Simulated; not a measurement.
## Mo2CO2 MXene monolayer: dipole of the cell against applied field, fitted and tested on a withheld row

System: Mo2CO2 MXene monolayer, 2 O, 2 Mo and 1 C in the cell. Cell as run: a = 3.074, b = 3.074, c = 22.483 Å, angles 90.0, 90.0, 120.0°, 5 atoms. From the study “Mo2CO2 MXene monolayer in a perpendicular field”.

Method: plane-wave DFT, PBE-D3(BJ), built-in PAW; response to a field along the normal, atoms held. There is no gap over 0.03 eV, with or without the field. The main runs have no spin polarisation; a magnetic state could lie lower and would change these results. The field series itself is without spin-orbit coupling.

Results; the value marked ? is withheld:

```tsv
applied field (V/Å)	dipole of the cell (e·Å)
-0.05	-0.01242
0	0.00000
0.05	0.01242
0.1	0.02484
0.2	?
0.3	0.07452
```

Q: What dipole of the cell should the row at applied field = 0.2 V/Å hold? Fit a suitable law to the other rows.

**Law.** In a weak field the induced dipole is proportional to the field, so the points should lie on a straight line whose intercept is the permanent dipole. In symbols, p = c0 + c1 F, with dipole of the cell in e·Å.

**Fit.** Least squares on 5 rows: the means are 0.08 for F and 0.019872 for the value; the sums about the means are Sxx = 0.073 and Sxy = 0.0181332. So c1 = Sxy/Sxx = 0.2484 and c0 = 0.019872 − c1 × 0.08 = 0.

```tsv
applied field (V/Å)	computed	fit	computed − fit
-0.05	-0.01242	-0.012420	0.000000
0	0.00000	0.000000	0.000000
0.05	0.01242	0.012420	0.000000
0.1	0.02484	0.024840	0.000000
0.3	0.07452	0.074520	0.000000
```

The slope, 0.248 e Å²/V, is the response of the cell; times 14.40 eV Å it is a polarisability volume α of 3.58 Å³. Over the cell's area of 8.186 Å², 4πα/A = 5.49 Å, which in a slab model is d (1 − 1/ε).

**Prediction.** At applied field = 0.2 V/Å the law predicts 0.049680 e·Å. The computed value is 0.04968 e·Å, within one unit of its last digit of the prediction. The row lies between fitted rows, so this is an interpolation. The miss is of the size of the rounding of the printed values.

Measured cost of this study's runs, whether or not they are used above (PBE-D3(BJ), Mo2CO2, 5 atoms, k-mesh 18×18×1, cutoff 420 eV), all on 2 threads of Arm Neoverse N1, shared host:

| run | runs | wall time |
| --- | --- | --- |
| SCF, bands and DOS | 2 | 72 to 76 s each |
| SCF and bands | 4 | 37 to 39 s each |

[Logs are printed without paths, hosts, clocks, repeated set-up lines and the standing remarks that a program may print on its own settings, such as how far it seeks lower states.]

[Hosts, paths, dates, database ids (printed as entryN), source tags and the programs' standing remarks are cut or masked in the printed files.]

[Maps of the electrostatic potential energy from the program leave out the sawtooth potential of an applied field or a dipole correction, so their vacuum need not be flat; planar profiles and work functions include it.]
